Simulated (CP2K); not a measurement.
**Near-edge X-ray absorption of sulfur dioxide by TDDFT**

Aim: the absorption lines of gas-phase sulfur dioxide (O K edge), atom by atom, and how they depend on functional, basis and the core-level correction.

Program: CP2K 2026.2. Level of theory: linear-response TDDFT with core-valence separation, all-electron GAPW. Results are calculated unless marked as measured.

**1. The structure**

Bond lengths: O1–S2 1.450 Å, S2–O3 1.450 Å. Angles: O1–S2–O3 119.0°.

**2. Relaxing the start structure**

The start structure is a rough guess, built from the bonding pattern.

run.inp reads:

```
&GLOBAL
  PROJECT mol
  RUN_TYPE GEO_OPT
  PRINT_LEVEL LOW
  PREFERRED_DIAG_LIBRARY SCALAPACK
&END GLOBAL
&MOTION
  &GEO_OPT
    OPTIMIZER BFGS
    MAX_ITER 60
    MAX_FORCE 6.0E-4
    MAX_DR 6.0E-3
    RMS_DR 3.0E-3
  &END GEO_OPT
&END MOTION
&FORCE_EVAL
  &DFT
    BASIS_SET_FILE_NAME BASIS_MOLOPT_UZH
    POTENTIAL_FILE_NAME POTENTIAL_UZH
    CHARGE 0
    &MGRID
      CUTOFF 320
      REL_CUTOFF 40
    &END MGRID
    &SCF
      EPS_SCF 1.0E-6
      MAX_SCF 60
    &END SCF
    &XC
      &XC_FUNCTIONAL PBE
      &END XC_FUNCTIONAL
    &END XC
  &END DFT
  &SUBSYS
    &CELL
      ABC 10 10 10
      PERIODIC XYZ
    &END CELL
    &TOPOLOGY
      &CENTER_COORDINATES
      &END CENTER_COORDINATES
    &END TOPOLOGY
    &COORD
      O     1.249362    0.000000    0.735931
      S     0.000000    0.000000    0.000000
      O    -1.249362    0.000000    0.735931
    &END COORD
    &KIND O
      BASIS_SET TZV2P-MOLOPT-PBE-GTH-q6
      POTENTIAL GTH-PBE-q6
    &END KIND
    &KIND S
      BASIS_SET TZV2P-MOLOPT-PBE-GTH-q6
      POTENTIAL GTH-PBE-q6
    &END KIND
  &END SUBSYS
&END FORCE_EVAL
```

Started as:

```bash
$ OMP_NUM_THREADS=2 cp2k.psmp -i run.inp -o run.out
```

Numbers of over 12 decimals in the logs are rounded to 6 here.

Output:

```text
 [... set-up and first SCF ...]
    14 DIIS/Diag.  0.10E-06    0.3     0.00000008       -42.2513669585 -1.96E-12
  *** SCF run converged in    14 steps ***
  Electronic density on regular grids:        -17.9999999236        0.0000000764
  Core density on regular grids:               17.9999999991       -0.0000000009
  Total charge density on r-space grids:        0.0000000755
  Total charge density g-space grids:           0.0000000755
  Overlap energy of the core charge distribution:               4.53835e-07
[...]
Total charge density on r-space grids:        0.0000001084
  Total charge density g-space grids:           0.0000001084
  Overlap energy of the core charge distribution:               4.09943e-07
  Self energy of the core charge distribution:               -107.256270
  Core Hamiltonian energy:                                     29.062482
  Hartree energy:                                              45.169007
  Exchange-correlation energy:                                 -9.226637
  Total energy:                                               -42.251418
 ENERGY| Total FORCE_EVAL ( QS ) energy [hartree]            -42.251418
```

Run time: 17 s. Hardware: 2 threads of Arm Neoverse V2, shared host; peak memory 0.58 GiB; 30 s of CPU time.

The optimisation converged. Bond lengths (Å): O1–S2 1.454, S2–O3 1.454.

**3. O K edge, PBEh(45%), aug-cc-pVTZ**

One atom of each bonding pattern is excited: O1 (bonded to S), counted 2 times.

run.inp reads:

```
&GLOBAL
  PROJECT mol
  RUN_TYPE ENERGY
  PRINT_LEVEL LOW
  PREFERRED_DIAG_LIBRARY SCALAPACK
&END GLOBAL
&FORCE_EVAL
  &DFT
    BASIS_SET_FILE_NAME EMSL_BASIS_SETS
    POTENTIAL_FILE_NAME POTENTIAL
    AUTO_BASIS RI_XAS MEDIUM
    CHARGE 0
    &MGRID
      CUTOFF 300
      REL_CUTOFF 50
      NGRIDS 5
    &END MGRID
    &QS
      METHOD GAPW
    &END QS
    &POISSON
      PERIODIC NONE
      PSOLVER WAVELET
    &END POISSON
    &SCF
      SCF_GUESS ATOMIC
      EPS_SCF 1.0E-07
      MAX_SCF 60
    &END SCF
    &XC
      &XC_FUNCTIONAL
        &HYB_GGA_XC_PBEH
          _BETA 0.45
        &END HYB_GGA_XC_PBEH
      &END XC_FUNCTIONAL
      &HF
        FRACTION 0.45
        &MEMORY
          MAX_MEMORY 3600
        &END MEMORY
      &END HF
    &END XC
    &XAS_TDP
      &DONOR_STATES
        DEFINE_EXCITED BY_INDEX
        ATOM_LIST 1
        STATE_TYPES 1s
        N_SEARCH 7
        LOCALIZE
      &END DONOR_STATES
      TAMM_DANCOFF T
      N_EXCITED 30
      GRID O 150 200
      &KERNEL
        RI_REGION 3
        &XC_FUNCTIONAL
          &HYB_GGA_XC_PBEH
            _BETA 0.45
          &END HYB_GGA_XC_PBEH
        &END XC_FUNCTIONAL
        &EXACT_EXCHANGE
          FRACTION 0.45
        &END EXACT_EXCHANGE
      &END KERNEL
    &END XAS_TDP
    &LOCALIZE
    &END LOCALIZE
  &END DFT
  &SUBSYS
    &CELL
      ABC 11 11 11
      PERIODIC NONE
    &END CELL
    &TOPOLOGY
      &CENTER_COORDINATES
      &END CENTER_COORDINATES
    &END TOPOLOGY
    &COORD
      O     1.259406   -0.000000    0.242457
      S    -0.000001   -0.000000   -0.484920
      O    -1.259405    0.000000    0.242463
    &END COORD
    &KIND O
      BASIS_SET aug-cc-pVTZ
      POTENTIAL ALL
    &END KIND
    &KIND S
      BASIS_SET aug-cc-pVTZ
      POTENTIAL ALL
    &END KIND
  &END SUBSYS
&END FORCE_EVAL
```

Output:

```text
[banner, memory and clock lines left out]
 [... set-up lines ...]
 [... banner ...]
 TOTAL NUMBERS AND MAXIMUM NUMBERS
  Total number of            - Atomic kinds:                                   2
                             - Atoms:                                          3
                             - Shell sets:                                    39
                             - Shells:                                        44
                             - Primitive Cartesian functions:                 75
                             - Cartesian basis functions:                    169
                             - Spherical basis functions:                    142
  Maximum angular momentum of the orbital basis functions:                     3
 SCF PARAMETERS         Density guess:                                    ATOMIC
                        max_scf:                                              60
                        max_scf_history:                                       0
                        max_diis:                                              4
                        eps_scf:                                        1.00E-07
                        eps_scf_history:                                0.00E+00
                        eps_diis:                                       1.00E-01
                        eps_eigval:                                     1.00E-05
                        level_shift [a.u.]:                             0.000000
                        Mixing method:                           DIRECT_P_MIXING
                        No outer SCF
 Extrapolation method: initial_guess
 Number of electrons:                                                         32
 Number of occupied orbitals:                                                 16
 Number of molecular orbitals:                                                16
 Number of orbital functions:                                                142
 Number of independent orbital functions:                                    142
 SCF WAVEFUNCTION OPTIMIZATION
  Step     Update method      Time    Convergence         Total energy    Change
     1 P_Mix/Diag. 0.40E+00    7.6     0.26913235      -549.0172842513 -5.49E+02
     2 P_Mix/Diag. 0.40E+00    1.1     0.14396567      -548.7030867138  3.14E-01
     3 P_Mix/Diag. 0.40E+00    1.1     0.09022698      -548.5597351154  1.43E-01
     4 DIIS/Diag.  0.11E-01    1.1     0.05512579      -548.4900656171  6.97E-02
     5 DIIS/Diag.  0.20E-01    1.1     0.01931499      -548.4092203375  8.08E-02
     6 DIIS/Diag.  0.43E-01    1.1     0.01874149      -548.4070613340  2.16E-03
     7 DIIS/Diag.  0.21E-01    1.1     0.01281300      -548.4091983218 -2.14E-03
     8 DIIS/Diag.  0.47E-02    1.1     0.00331528      -548.4098124220 -6.14E-04
     9 DIIS/Diag.  0.13E-03    1.1     0.00005929      -548.4098426109 -3.02E-05
    10 DIIS/Diag.  0.16E-03    1.1     0.00002815      -548.4098426107  1.30E-10
    11 DIIS/Diag.  0.76E-05    1.1     0.00000366      -548.4098426254 -1.47E-08
    12 DIIS/Diag.  0.31E-05    1.1     0.00000097      -548.4098426255 -6.84E-11
    13 DIIS/Diag.  0.64E-06    1.1     0.00000024      -548.4098426255 -4.89E-12
    14 DIIS/Diag.  0.10E-05    1.1     0.00000015      -548.4098426255  1.14E-12
    15 DIIS/Diag.  0.67E-07    1.1     0.00000002      -548.4098426255 -1.59E-12
  *** SCF run converged in    15 steps ***
  Electronic density on regular grids:        -19.4395382665       12.5604617335
  Core density on regular grids:               32.0000000000        0.0000000000
  Hard and soft densities (Lebedev):          -85.2284086734      -72.6679473060
  Total Rho_soft + Rho1_hard - Rho1_soft      -31.9999996338
  Total charge density (r-space):               0.0000003662
  Total Rho_soft + Rho0_soft (g-space):         0.0000000898
  Overlap energy of the core charge distribution:               1.61232e-06
  Self energy of the core charge distribution:               -317.763733
  Core Hamiltonian energy:                                   -241.246419
  Hartree energy:                                              52.632189
  Exchange-correlation energy:                                 -5.970297
  Hartree-Fock Exchange energy:                               -18.639878
  GAPW| Exc from hard and soft atomic rho1:                   -17.947304
  GAPW| local Eh = 1 center integrals:                          0.525599
  Total energy:                                              -548.409843
  !===========================================================================!
  !                              XAS TDP                                      !
  !    Starting TDDFPT driven X-rays absorption spectroscopy calculations     !
  !===========================================================================!
  # Create and initialize the XAS_TDP environment
 LOCALIZE| The spread relative to a set of orbitals is computed
 LOCALIZE| Orbitals to be localized: Those with index between          1 and        7
 LOCALIZE| Spread defined by the Berry phase operator
 LOCALIZE| Optimal unitary transformation generated by Jacobi algorithm
  XAS_TDP| Reference calculation: Restricted Closed-Shell Kohn-Sham
  XAS_TDP| Tamm-Dancoff Approximation (TDA): On
  XAS_TDP| Transition Dipole Representation: VELOCITY
  XAS_TDP| EPS_PGF_XAS: 1.0E-05 (= EPS_PGF_ORB)
  XAS_TDP| EPS_FILTER: 1.0E-10
  XAS_TDP| Radial Grid(s) Info: Kind,  na,  nr
                                   O, 150, 200
  XAS_TDP| RI Region's Radius:  3.00 Ang
  XAS_TDP| XC Kernel Functional(s) used for the kernel:
 [... set-up lines ...]
  XAS_TDP| Exact Exchange Kernel: Yes
  EXACT_EXCHANGE| Scale: 0.450
  EXACT_EXCHANGE| Potential : Coulomb
  EXACT_EXCHANGE| EPS_SCREENING: 1.0E-08
  XAS_TDP| Overlap matrix occupation:  1.00
  # Localizing core orbitals for better identification
    Spread Functional     sum_in -w_i ln(|z_in|^2)    sum_in w_i(1-|z_in|^2)
                          sum_in w_i(1-|z_in|^2)/n
    Initial Spread (Berry) :                13.5845168983       10.6041207256
                                             1.5148743894
    Localization by iterative Jacobi rotation
    Localization  for spin   1 converged in   2057 iterations
    Spread Functional     sum_in -w_i ln(|z_in|^2)    sum_in w_i(1-|z_in|^2)
                          sum_in w_i(1-|z_in|^2)/n
    Total Spread (Berry) :                   0.9132387180        0.9107405506
                                             0.1301057929
  # Diagonalize localized MOs wrt the KS matrix in the subspace of each excited
    atom for better donor state identification.
  # Assign the relevant subset of the    7  lowest energy MOs to excited atoms
                    Associated    Associated        Distance to   MO spread (Ang^2)
  Spin  MO index    atom index     atom kind    MO center (Ang)   -w_i ln(|z_ij|^2)
     1         2             1             O          1.462E-04           1.499E-02
  # Integrating the xc kernel on the atomic grids ...
      Excited atom, natoms in RI_REGION:
                 1                    3
  # Computing the RI 3-center Coulomb integrals ...
  # Computing the RI 3-center Exchange integrals for batch    1(/   1) of 1 atoms of kind: O
  # Start of calculations for donor state of type 1s for atom   1 of kind O
    The following localized MO(s) have been associated with the donor state(s)
    based on the overlap with the components of a minimal STO basis:
                                             Spin   MO index     overlap(sum)
                                                1          2          0.99877
    The next best overlap for spin 1 is 0.00000 for MO with index    1
    Mulliken population analysis retricted to the associated MO(s) yields:
                                                  Spin  MO index     charge
                                                     1         2      0.999
    Calculations done:
    First singlet XAS excitation energy (eV):                525.919147
  !===========================================================================!
  !     End of TDDFPT driven X-rays absorption spectroscopy calculations      !
  !===========================================================================!
 ENERGY| Total FORCE_EVAL ( QS ) energy [hartree]           -548.409843
```

Wall time 29 s (2 threads); peak memory 1.6 GiB; 49 s of CPU time.

142 basis functions. The leading line of an atom is its first one with 35 % of the strongest within 2.5 eV of its lowest line over the strength cut. The first lines with a strength over 0.0015, states within 0.01 eV together:

```
                     atom  energy (eV)  states  strength, one atom
O1 (bonded to S), 2 alike       525.92       1              0.0376
                                531.14       1              0.0251
                                532.50       1              0.0172
                                533.18       1              0.0096
                                534.19       1              0.0039
                                535.00       1              0.0022
                                535.78       1              0.0086
```

On this uncorrected scale the thresholds (GW2X ionisation energy less its shift, from the run below) lie at O1 534.6 eV; lines above them are discretised continuum.

Broadened with Gaussians of full width 0.5 eV, alike atoms added (oscillator strength per eV; rows of zeros left out):

```
E (eV)    sum
525.25  0.001
525.50  0.021
525.75  0.103
526.00  0.131
526.25  0.042
526.50  0.003
530.50  0.001
530.75  0.017
531.00  0.075
531.25  0.083
531.50  0.023
531.75  0.002
532.00  0.004
532.25  0.033
532.50  0.065
532.75  0.037
533.00  0.029
533.25  0.034
533.50  0.012
533.75  0.004
534.00  0.012
534.25  0.015
534.50  0.006
534.75  0.005
535.00  0.008
535.25  0.006
535.50  0.016
535.75  0.041
536.00  0.039
536.25  0.017
536.50  0.011
536.75  0.012
537.00  0.004
537.50  0.001
537.75  0.004
538.00  0.010
538.25  0.014
538.50  0.024
538.75  0.034
539.00  0.019
539.25  0.016
539.50  0.013
539.75  0.004
```

**4. GW2X correction, O K edge**

Changed: GW2X switched on. The orbitals of the earlier run with this functional and basis are copied in, so most of the SCF is skipped.

Edit run.inp of step 3 so:

```diff
@@ -25,3 +25,3 @@
     &SCF
-      SCF_GUESS ATOMIC
+      SCF_GUESS RESTART
       EPS_SCF 1.0E-07
@@ -64,2 +64,4 @@
       &END KERNEL
+      &GW2X
+      &END GW2X
     &END XAS_TDP
```

Output:

```text
 [... SCF ...]
 Total energy:                                              -548.409843
 [...]
  # Start of calculations for donor state of type 1s for atom   1 of kind O
    The following localized MO(s) have been associated with the donor state(s)
    based on the overlap with the components of a minimal STO basis:
                                             Spin   MO index     overlap(sum)
                                                1          2          0.99877
    The next best overlap for spin 1 is 0.00000 for MO with index    1
    Mulliken population analysis retricted to the associated MO(s) yields:
                                                  Spin  MO index     charge
                                                     1         2      0.999
    - GW2X correction for donor MO with spin  1 and MO index    2:
                             iteration                convergence (eV)
                                     1                       16.940982
                                     2                        6.997443
                                     3                        0.334686
                                     4                        0.000558
      Final GW2X shift for this donor MO (eV):   2.242476
    Calculations done:
    First singlet XAS excitation energy (eV):                528.161623
    Ionization potentials for XPS (GW2X):                    536.815993
  !===========================================================================!
  !     End of TDDFPT driven X-rays absorption spectroscopy calculations      !
  !===========================================================================!
 ENERGY| Total FORCE_EVAL ( QS ) energy [hartree]           -547.274315
```

The job ended after 14 s (2 threads; peak memory 1.6 GiB; 23 s of CPU time).

The closing ENERGY line (-547.274 Ha) differs from the SCF total energy (-548.410 Ha); it is printed after the GW2X step and isn't used here.

Against PBEh(45%) in aug-cc-pVTZ, the leading line moves by +2.24 eV, to 528.16 eV.

```
atom  GW2X shift (eV)  core ionisation energy (eV)  leading line (eV)  term value (eV)
  O1             2.24                       536.82             528.16             8.66
```

(Continued in part 2 of 2.)

[Banner, clock and machine lines of the logs are left out without a mark of their own.]

[Logs are printed without paths, hosts, clocks, repeated set-up lines and the standing remarks that a program may print on its own settings, such as how far it seeks lower states.]

[Hosts, paths, dates, database ids (printed as entryN), source tags and the programs' standing remarks are cut or masked in the printed files.]
